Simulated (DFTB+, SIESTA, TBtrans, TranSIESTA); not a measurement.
# Green-function transport: 1,6-hexanediamine between two C chains (relaxed at zero bias, lead layers held), part 2 of 6

Which level of theory is enough for the transmission of 1,6-hexanediamine between two C chains (relaxed at zero bias, lead layers held)? The current runs along the third cell vector; the first and last atoms are layers of the leads.

SIESTA 5.4.2, TranSIESTA 5.4.2, TBtrans 5.4.2, DFTB+ 25.1 with libNEGF and DFTB+ 25.1; PBE, numerical atomic orbitals (DZP), PseudoDojo norm-conserving files converted to PSML; other levels are named step by step (the session's first sound run).

So far. Step 2 (Relaxation with the leads held): The path lists 10 of the run's 30 geometries, picked evenly, with step numbers rebuilt afterwards that can be off by one. From the first geometry to the last the energy changes by -2.77 eV. Step 3 (Bulk run of the lead): SIESTA lists orbital radii in bohr. The longest on the lead's atoms, 5.44 bohr, is 2.88 Å, so two such orbitals overlap up to 5.75 Å; the nearest atoms of layers two apart are 8.96 Å apart.

### Step 4. Self-consistent junction, 0 V

This step: PBE, numerical atomic orbitals (DZP), PseudoDojo norm-conserving files converted to PSML; open system by non-equilibrium Green functions (TranSIESTA 5.4.2).

System of this step: 1,6-hexanediamine between two C chains as built, then relaxed. The cell holds 40 atoms: 22 C, 16 H and 2 N. Cell: a = 10.818 Å, b = 9.915 Å, c = 30.066 Å, α = 90.0°, β = 90.0°, γ = 90.0°. Regions: left electrode layer, 6 atoms (6 C); scattering region, 28 atoms (10 C, 16 H and 2 N); right electrode layer, 6 atoms (6 C). Vacuum lies along a and b. The structure's axis is c.

The scattering region is made self-consistent with the leads attached; the density comes from a contour in the complex plane, and the charge is free to flow in or out.

File DEV.fdf:

```
SystemLabel DEV
NumberOfAtoms 40
NumberOfSpecies 3
%block ChemicalSpeciesLabel
  1 6 C
  2 1 H
  3 7 N
%endblock ChemicalSpeciesLabel
LatticeConstant 1.0 Ang
%block LatticeVectors
  10.818150 0.000000 0.000000
  0.000000 9.914954 0.000000
  0.000000 0.000000 30.066373
%endblock LatticeVectors
AtomicCoordinatesFormat Ang
%block AtomicCoordinatesAndAtomicSpecies
  5.409075 4.957477 0.640000 1
  5.409075 4.957477 1.920000 1
  5.409075 4.957477 3.200000 1
  5.409075 4.957477 4.480000 1
  5.409075 4.957477 5.760000 1
  5.409075 4.957477 7.040000 1
  5.429452 4.944217 8.358400 1
  5.310082 5.035714 9.691808 1
  7.036240 3.749336 9.683396 2
  6.261524 3.987477 10.346232 3
  5.695197 3.118859 10.445997 2
  7.314533 5.347594 11.562236 2
  6.847395 4.341996 11.689235 1
  7.659565 3.599657 11.891552 2
  5.072150 5.146541 12.651941 2
  5.828296 4.345529 12.843272 1
  5.267141 3.374773 12.848420 2
  7.117653 5.491592 14.197297 2
  6.536596 4.533900 14.211657 1
  7.299716 3.722479 14.341227 2
  4.827534 5.340346 15.320861 2
  5.590134 4.529388 15.438077 1
  5.014550 3.568808 15.457824 2
  6.898069 5.674567 16.775520 2
  6.327543 4.709458 16.792371 1
  7.093582 3.900372 16.910187 2
  4.614468 5.528700 17.957554 2
  5.371204 4.708317 18.002994 1
  4.802922 3.752492 18.093947 2
  6.691739 5.736746 19.249257 2
  6.057130 4.914144 19.332699 3
  6.678765 4.096783 19.551969 2
  5.058665 5.287420 20.448487 1
  5.419474 4.998082 21.702570 1
  5.409075 4.957477 23.026373 1
  5.409075 4.957477 24.306373 1
  5.409075 4.957477 25.586373 1
  5.409075 4.957477 26.866373 1
  5.409075 4.957477 28.146373 1
  5.409075 4.957477 29.426373 1
%endblock AtomicCoordinatesAndAtomicSpecies
XC.Functional GGA
XC.Authors PBE
PAO.BasisSize DZP
PAO.EnergyShift 0.01 Ry
PAO.SplitNorm 0.15
Mesh.Cutoff 300 Ry
ElectronicTemperature 300 K
Spin non-polarized
MaxSCFIterations 200
SCF.MustConverge true
SCF.DM.Tolerance 0.002
SCF.H.Tolerance 0.03 eV
TS.SCF.DM.Tolerance 0.0001
TS.SCF.H.Tolerance 2.205e-04 Ry
SCF.Mixer.Method Pulay
SCF.Mixer.Weight 0.1
SCF.Mixer.History 10
WriteMullikenPop 1
%block kgrid.MonkhorstPack
  1 0 0 0.0
  0 1 0 0.0
  0 0 5 0.0
%endblock kgrid.MonkhorstPack
%block TS.Elecs
  Left
  Right
%endblock TS.Elecs
%block TS.Elec.Left
  HS ELEC.TSHS
  DM-init bulk
  chemical-potential Left
  semi-inf-direction -A3
  electrode-position 1
  bulk true
  Eta 0.0001 eV
  Out-of-core true
  tbt.Out-of-core false
%endblock TS.Elec.Left
%block TS.Elec.Right
  HS ELEC.TSHS
  DM-init bulk
  chemical-potential Right
  semi-inf-direction +A3
  electrode-position end -1
  bulk true
  Eta 0.0001 eV
  Out-of-core true
  tbt.Out-of-core false
%endblock TS.Elec.Right
%block TS.ChemPots
  Left
  Right
%endblock TS.ChemPots
%block TS.ChemPot.Left
  mu V/2
  contour.eq
    begin
      C-Left
      T-Left
    end
%endblock TS.ChemPot.Left
%block TS.Contour.C-Left
  part circle
  from -40.0 eV + V/2 to -10 kT + V/2
  points 25
  method g-legendre
%endblock TS.Contour.C-Left
%block TS.Contour.T-Left
  part tail
  from prev to inf
  points 10
  method g-fermi
%endblock TS.Contour.T-Left
%block TS.ChemPot.Right
  mu -V/2
  contour.eq
    begin
      C-Right
      T-Right
    end
%endblock TS.ChemPot.Right
%block TS.Contour.C-Right
  part circle
  from -40.0 eV - V/2 to -10 kT - V/2
  points 25
  method g-legendre
%endblock TS.Contour.C-Right
%block TS.Contour.T-Right
  part tail
  from prev to inf
  points 10
  method g-fermi
%endblock TS.Contour.T-Right
TS.Elecs.Neglect.Principal true
TS.Contours.Eq.Pole 2.5 eV
%block TS.Contours.nEq
  neq
%endblock TS.Contours.nEq
%block TS.Contour.nEq.neq
  part line
  from -|V|/2 - 5 kT to |V|/2 + 5 kT
  delta 0.02 eV
  method mid-rule
%endblock TS.Contour.nEq.neq
SaveElectrostaticPotential true
DM.UseSaveDM true
SolutionMethod transiesta
TS.Voltage 0 eV
TS.SCF.dQ.Converge false
TS.Contours.nEq.Eta 0.005 eV
```

The run is started by

```
$ OMP_NUM_THREADS=1 mpirun -n 2 siesta DEV.fdf > dzp.scf0.out
```

Log:

```text
[set-up: chosen lines alone; mixer, timer, moment and ruler lines and repeats of a warning are left out throughout]
                           *  WELCOME TO SIESTA  *
reinit: Reading from file DEV.fdf
reinit: System Label: DEV
# WARNING: This information might be incomplete!
siesta: System type = chain
initatomlists: Number of atoms, orbitals, and projectors:     40   392   272
redata: Spin configuration                          = none
redata: Mesh Cutoff                                 =   300.0000 Ry
redata: Max. number of SCF Iter                     =      200
Total number of electrons:   114.000000
siesta: k-grid: Number of k-points = 3
ts: Voltage                                         =    0.0000 Volts
ts: Electronic temperature                          =  300.000000 K
ts: Solution method                                 =    BTD
ts:           >> Electrodes <<
ts: >> Left
ts:   Semi-infinite direction for electrode         = negative wrt. E3
ts:   Chemical shift                                =    0.000000 eV
ts:   Electronic temperature                        =  300.000000 K
ts:   Bulk H, S in electrode region                 =    T
ts: >> Right
ts:   Semi-infinite direction for electrode         = positive wrt. E3
ts:   Chemical shift                                =    0.000000 eV
ts:   Electronic temperature                        =  300.000000 K
ts:   Bulk H, S in electrode region                 =    T
ts:            >> Residual contour <<
ts:    Number of poles                              =   16
ts:          >> Equilibrium contour <<
 Left principal cell is perfect!
 Right principal cell is perfect!
Attempting to read DM, EDM from TSDE file... Failed...
Attempting to read DM from file... Failed...
transiesta: Initialization run using siesta
InitMesh: MESH = 120 x 108 x 320 = 4147200
InitMesh: Mesh cutoff (required, used) =   300.000   313.069 Ry
[...]
iscf     Eharris(eV)        E_KS(eV)     FreeEng(eV)     dDmax    Ef(eV) dHmax(eV)
   scf:    1    -4406.674960    -4387.190065    -4387.190066  1.938738 -5.783959  9.778630
   scf:    2    -4395.129358    -4392.233455    -4392.233456  0.105652 -5.704533  4.541585
   scf:    3    -4395.456361    -4393.928999    -4393.928999  0.053461 -5.441514  3.499136
   scf:    4    -4397.605664    -4396.216205    -4396.216205  0.143822 -4.660718  1.367622
   scf:    5    -4396.477514    -4396.361576    -4396.361576  0.021873 -4.518395  0.695658
   scf:    6    -4396.474412    -4396.431704    -4396.431704  0.020929 -4.382044  0.340554
   scf:    7    -4396.461770    -4396.451137    -4396.451138  0.008094 -4.349002  0.252130
   scf:    8    -4396.454179    -4396.452913    -4396.452914  0.002638 -4.351967  0.168946
   scf:    9    -4396.458213    -4396.455850    -4396.455851  0.003880 -4.345569  0.097581
   scf:   10    -4396.457175    -4396.456607    -4396.456608  0.001619 -4.349600  0.028857
SCF Convergence by DM+H criterion
max |DM_out - DM_in|         :     0.0016186439
max |H_out - H_in|      (eV) :     0.0288570717
SCF cycle converged after 10 iterations
[...]
*  WELCOME TO TRANSIESTA  *
[...]
transiesta: Initializing bulk DM in electrodes.
[...]
transiesta: Charge distribution, target =    114.00000
Total charge                  [Q]  :    113.61093
Device                        [D]  :     64.10898
Left                          [E1] :    22.36502
Left                 / device [C1] :     1.57434
Right                         [E2] :    22.36502
Right                / device [C2] :     1.56260
Other                         [O]  :      1.63498
Excess charge                [dQ]  : -3.89069E-01
ts-q:         D        E1        C1        E2        C2         dQ
ts-q:    64.100    22.365     1.618    22.365     1.540 -0.377E+00
[...]
iscf     Eharris(eV)        E_KS(eV)     FreeEng(eV)     dDmax    Ef(eV) dHmax(eV)
ts-scf:    1    -5621.772429    -5621.483165    -5621.483165  0.241531 -4.349600  2.106657
ts-q:    64.317    22.365     1.647    22.365     1.689  0.190E-01
ts-scf:    2    -5631.367796    -5626.759067    -5626.759067  0.259950 -4.349600  3.398428
ts-q:    64.176    22.365     1.654    22.365     1.644 -0.161E+00
ts-scf:    3    -5622.147763    -5624.622583    -5624.622583  0.196473 -4.349600  0.760721
ts-q:    64.066    22.365     1.625    22.365     1.628 -0.316E+00
ts-scf:    4    -5620.161640    -5622.481868    -5622.481868  0.091349 -4.349600  0.751504
ts-q:    64.043    22.365     1.643    22.365     1.611 -0.338E+00
ts-scf:    5    -5622.221532    -5622.381383    -5622.381383  0.050405 -4.349600  0.664155
ts-q:    64.118    22.365     1.649    22.365     1.658 -0.211E+00
ts-scf:    6    -5626.851141    -5624.616879    -5624.616879  0.127655 -4.349600  1.267114
ts-q:    64.043    22.365     1.647    22.365     1.623 -0.322E+00
ts-scf:    7    -5621.220926    -5623.001763    -5623.001763  0.095191 -4.349600  0.285195
ts-q:    64.050    22.365     1.647    22.365     1.627 -0.312E+00
ts-scf:    8    -5623.394856    -5623.194579    -5623.194579  0.011521 -4.349600  0.142399
ts-q:    64.085    22.365     1.649    22.365     1.640 -0.261E+00
ts-scf:    9    -5624.559715    -5623.860698    -5623.860698  0.030235 -4.349600  0.453037
ts-q:    64.056    22.365     1.648    22.365     1.628 -0.304E+00
ts-scf:   10    -5622.550813    -5623.228213    -5623.228213  0.031295 -4.349600  0.085181
ts-q:    64.058    22.365     1.648    22.365     1.629 -0.299E+00
ts-scf:   11    -5623.362922    -5623.293868    -5623.293868  0.003011 -4.349600  0.033934
ts-q:    64.060    22.365     1.648    22.365     1.629 -0.298E+00
ts-scf:   12    -5623.352555    -5623.322452    -5623.322452  0.000911 -4.349600  0.019791
ts-q:    64.060    22.365     1.648    22.365     1.630 -0.296E+00
ts-scf:   13    -5623.371196    -5623.346263    -5623.346263  0.001436 -4.349600  0.006634
ts-q:    64.060    22.365     1.648    22.365     1.630 -0.297E+00
ts-scf:   14    -5623.314505    -5623.330845    -5623.330845  0.000901 -4.349600  0.009481
ts-q:    64.060    22.365     1.648    22.365     1.630 -0.297E+00
ts-scf:   15    -5623.350602    -5623.340473    -5623.340473  0.000564 -4.349600  0.000515
ts-q:    64.060    22.365     1.648    22.365     1.630 -0.297E+00
ts-scf:   16    -5623.339708    -5623.340103    -5623.340103  0.000033 -4.349600  0.000205
SCF Convergence by DM+H criterion
max |DM_out - DM_in|         :     0.0000331732
max |H_out - H_in|      (eV) :     0.0002045186
     Q(TS) - Q(dev)          :    -0.2968857467
SCF cycle converged after 16 iterations
[...]
siesta: E_KS(eV) =            -4395.3955
[...]
Max    2.278528    constrained
[...]
Max    0.642590    constrained
[...]
transiesta: Charge distribution, target =    114.00000
Total charge                  [Q]  :    113.70311
Device                        [D]  :     64.06010
Left                          [E1] :    22.36502
Left                 / device [C1] :     1.64810
Right                         [E2] :    22.36502
Right                / device [C2] :     1.62989
Other                         [O]  :      1.63498
Excess charge                [dQ]  : -2.96886E-01
[...]
siesta: Final energy (eV):
siesta:  Band Struct. =   -1564.755025
siesta:       Kinetic =    3023.654252
siesta:       Hartree =    7309.564803
siesta:         Edftu =       0.000000
siesta:       Eso     =       0.000000
siesta:    Ext. field =       0.000000
siesta:         Exch. =   -1447.806536
siesta:         Corr. =    -129.763762
siesta:     Bulk bias =       0.000000
siesta:   Exch.-corr. =   -1577.570299
siesta:  Ion-electron =  -17456.001892
siesta:       Ion-ion =    4304.957669
siesta:       Ekinion =       0.000000
siesta: D3 dispersion =       0.000000
siesta:         Total =   -4395.395467
ts:         E-dN  =       0.000000
ts:     Band Stru =    -972.329910
ts:       Kinetic =    1733.308156
ts:      Ion-elec =  -17393.600432
ts:         Total =   -5623.340103
siesta:         Fermi =      -4.349600
[...]
WARNING: BASIS_ENTHALPY and BASIS_HARRIS_ENTHALPY files are deprecated. They will be removed in future releases.
[...]
dhscf: Vacuum level (max, mean) =   -0.068445   -0.825839 eV
[...]
Job completed
Job completed
```

The job ended after 44 s (2 MPI ranks of Intel Xeon 6975P-C (Granite Rapids), shared host; peak memory 0.97 GiB).

Numbers from this step:

| Quantity | Value |
| --- | --- |
| orbitals | 392 |
| excess charge of the open region | -0.297 e |

The open region is not held to a fixed charge; it ends 0.30 electron under neutrality, which is much: levels can be shifted.

### Step 5. Transmission at zero bias, case PBE, DZP

This step: PBE, numerical atomic orbitals (DZP), PseudoDojo norm-conserving files converted to PSML; open system by non-equilibrium Green functions (TBtrans 5.4.2).

With the Hamiltonian fixed, the transmission follows on an energy grid along the real axis; no further self-consistency is needed.

File TBT.fdf:

```
TS.Voltage 0 eV
%block TBT.k
  1 0 0 0.0
  0 1 0 0.0
  0 0 1 0.0
%endblock TBT.k
%block TBT.Contour.line
  from -2.0125 eV to 2.0125 eV
  delta 0.025 eV
  method mid-rule
%endblock TBT.Contour.line
TBT.T.Bulk true
TBT.DOS.Gf true
TBT.T.Eig 3
TBT.Elecs.Eta 0.0001 eV
TBT.DOS.A true
TBT.Current.Orb true
%include DEV.fdf
```

The run is started by

```
$ OMP_NUM_THREADS=1 mpirun -n 2 tbtrans TBT.fdf > dzp.tbt0.out
```

Log:

```text
[set-up: chosen lines alone; mixer, timer, moment and ruler lines and repeats of a warning are left out throughout]
                           *  WELCOME TO TBtrans  *
reinit: Reading from file TBT.fdf
reinit: System Label: DEV
tbt: Number of transport k-points = 1
tbt: Electronic temperature (reference)             =  300.0000 K
tbt: No applied bias
tbt:           >> Electrodes <<
tbt: >> Left
tbt:   Chemical shift                               =    0.000000 eV
tbt:   Electronic temperature                       =  300.000000 K
tbt:   Electrode self-energy imaginary Eta          =  0.1000E-03 eV
tbt: >> Right
tbt:   Chemical shift                               =    0.000000 eV
tbt:   Electronic temperature                       =  300.000000 K
tbt:   Electrode self-energy imaginary Eta          =  0.1000E-03 eV
ts:              >> TBtrans contour <<
 Left principal cell is perfect!
 Right principal cell is perfect!
Region (28): [A]-device
  [ 7 -- 34 ]
  [ 1 -- 6 ]
  [ 7 -- 17 ]
  [ 35 -- 40 ]
  [ 27 -- 34 ]
Region (4): [TRI] device region
tbt: [memory] sum of electrode and sparse: 2.786 MB
tbt: Estimated file size of DEV.TBT.nc: 22.485 MB
[...]
Currents (ensure entire Fermi function window):
Left -> Right, V [V] / I [A]:  0.00000     V /  0.00000     A
Left -> Right, V [V] / P [W]:  0.00000     V /  0.00000     W
```

The job ended after 4.1 s (2 MPI ranks; peak memory 0.2 GiB).

This step gave:

* transmission at the Fermi level: 2.56e-5
* open channels of the lead: 2.000
* conductance: 2.56e-5 G₀
* thermopower: -13.02 μV/K

One spin. Transmission against energy, zero at the Fermi level:

energy (eV), transmission and a bar:
```
   -2.000    0.00001 #
   -1.800    0.00001 
   -1.600    0.00000 
   -1.400    0.00000 
   -1.200    0.00000 
   -1.000    0.00000 
   -0.800    0.00001 
   -0.600    0.00001 
   -0.400    0.00001 #
   -0.200    0.00002 #
    0.000    0.00003 ##
    0.200    0.00004 ##
    0.400    0.00005 ###
    0.600    0.00006 ####
    0.800    0.00008 ######
    1.000    0.00011 ########
    1.200    0.00014 ##########
    1.400    0.00018 #############
    1.600    0.00023 #################
    1.800    0.00030 ######################
    2.000    0.00041 ##############################
```

Mulliken DOS an atom, one spin over height of the atomic layer and energy from the Fermi level.

log10 of the mean of each cell in states/eV. Values, 12 rows by 12 columns:
```
-1.0 -1.2 -1.7 -2.2 -2.8 -3.1 -3.0 -2.6 -2.2 -1.5 -1.0 -1.0
-1.0 -1.2 -1.7 -2.4 -2.9 -3.3 -3.2 -2.8 -2.3 -1.6 -0.9 -1.0
-1.0 -1.2 -1.8 -2.4 -3.0 -3.4 -3.3 -2.9 -2.4 -1.7 -0.9 -1.0
-1.1 -1.1 -1.8 -2.5 -3.0 -3.5 -3.4 -3.0 -2.4 -1.7 -0.8 -1.0
-1.1 -1.1 -1.8 -2.6 -3.0 -3.5 -3.5 -3.1 -2.5 -1.8 -0.8 -1.0
-1.1 -1.1 -1.8 -2.6 -3.0 -3.6 -3.6 -3.2 -2.5 -1.8 -0.7 -1.1
-1.1 -1.0 -1.8 -2.7 -3.0 -3.6 -3.7 -3.2 -2.5 -1.8 -0.7 -1.1
-1.1 -0.9 -1.8 -2.7 -3.0 -3.7 -3.8 -3.3 -2.5 -1.8 -0.6 -1.2
-1.2 -0.9 -1.8 -2.8 -2.9 -3.7 -3.9 -3.3 -2.6 -1.9 -0.6 -1.3
-1.2 -0.8 -1.8 -2.8 -2.8 -3.8 -4.0 -3.4 -2.6 -1.9 -0.5 -1.3
-1.2 -0.7 -1.8 -2.8 -2.8 -3.8 -4.1 -3.4 -2.6 -2.0 -0.5 -1.3
-1.0 -0.7 -1.9 -2.7 -2.8 -3.9 -4.1 -3.4 -2.6 -2.0 -0.5 -1.1
```
Columns: height of the atomic layer (Å) from 8.36 to 21.7 (not evenly spaced); rows upwards: energy from the Fermi level (eV) from -2 to 2.

One spin. The open channels of the lead stays at 2.00 for energy from -2 to 2 eV.

One spin; device region. Table of density of states, device by energy, zero at the Fermi level; read off at these points:

| energy (eV) | density of states, device (states/eV) |
| --- | --- |
| -2.0 | 1.05 |
| -1.9 | 1.03 |
| -1.8 | 0.997 |
| -1.7 | 0.966 |
| -1.6 | 0.935 |
| -1.5 | 0.904 |
| -1.4 | 0.875 |
| -1.3 | 0.846 |
| -1.2 | 0.820 |
| -1.1 | 0.796 |
| -1.0 | 0.774 |
| -0.9 | 0.754 |
| -0.8 | 0.737 |
| -0.7 | 0.720 |
| -0.6 | 0.706 |
| -0.5 | 0.693 |
| -0.4 | 0.681 |
| -0.3 | 0.670 |
| -0.2 | 0.660 |
| -0.1 | 0.651 |
| 0.0 | 0.643 |
| 0.1 | 0.635 |
| 0.2 | 0.628 |
| 0.3 | 0.622 |
| 0.4 | 0.616 |
| 0.5 | 0.610 |
| 0.6 | 0.605 |
| 0.7 | 0.601 |
| 0.8 | 0.597 |
| 0.9 | 0.594 |
| 1.0 | 0.592 |
| 1.1 | 0.590 |
| 1.2 | 0.589 |
| 1.3 | 0.589 |
| 1.4 | 0.590 |
| 1.5 | 0.593 |
| 1.6 | 0.597 |
| 1.7 | 0.603 |
| 1.8 | 0.611 |
| 1.9 | 0.622 |
| 2.0 | 0.638 |

Table of eigenchannel transmission by energy, zero at the Fermi level:

| energy (eV) | channel 1 | channel 2 |
| --- | --- | --- |
| -2.000 | 1.3e-5 | 7.2e-7 |
| -1.800 | 5.1e-6 | 1.4e-6 |
| -1.600 | 2.7e-6 | 1.8e-6 |
| -1.400 | 3.3e-6 | 9.5e-7 |
| -1.200 | 3.7e-6 | 5.1e-7 |
| -1.000 | 4.2e-6 | 2.6e-7 |
| -0.800 | 5.3e-6 | 1.1e-7 |
| -0.600 | 7.6e-6 | 4.3e-8 |
| -0.400 | 1.2e-5 | 1.6e-8 |
| -0.200 | 1.8e-5 | 6.2e-9 |
| 0.000 | 2.6e-5 | 2.8e-9 |
| 0.200 | 3.6e-5 | 1.6e-9 |
| 0.400 | 4.9e-5 | 1.1e-9 |
| 0.600 | 6.4e-5 | 8.7e-10 |
| 0.800 | 8.4e-5 | 8.0e-10 |
| 1.000 | 1.1e-4 | 8.0e-10 |
| 1.200 | 1.4e-4 | 8.6e-10 |
| 1.400 | 1.8e-4 | 1.1e-9 |
| 1.600 | 2.3e-4 | 1.7e-9 |
| 1.800 | 3.0e-4 | 4.1e-9 |
| 2.000 | 4.1e-4 | 1.4e-8 |

The conductance is 2.6e-5 G0. At the Fermi level one eigenchannel carries it, with T = 2.6e-5. The thermopower is negative, since T(E) rises through the Fermi level. By hand: With G0 = 2e²/h = 77.48 µS, G = 2.6e-5 × 77.48 µS = 0.00198 µS, a resistance of 504 MΩ. Mott's formula S = −(π²k²T/3e) d ln T/dE has the factor 7.33 µV/K × eV at 300 K; T(−0.05 eV) = 2.33e-5 and T(+0.05 eV) = 2.79e-5 give a slope of 1.78 per eV and S ≈ -13.0 µV/K, against -13.0 from the full integral.

(Part 2 of 6 ends here.)

[Logs are printed without paths, hosts, clocks, repeated set-up lines and the standing remarks that a program may print on its own settings, such as how far it seeks lower states.]

[Hosts, paths, dates, database ids (printed as entryN), source tags and the programs' standing remarks are cut or masked in the printed files.]

[The hand estimate by Mott's formula is printed only where it lies within 25 % of the full integral.]
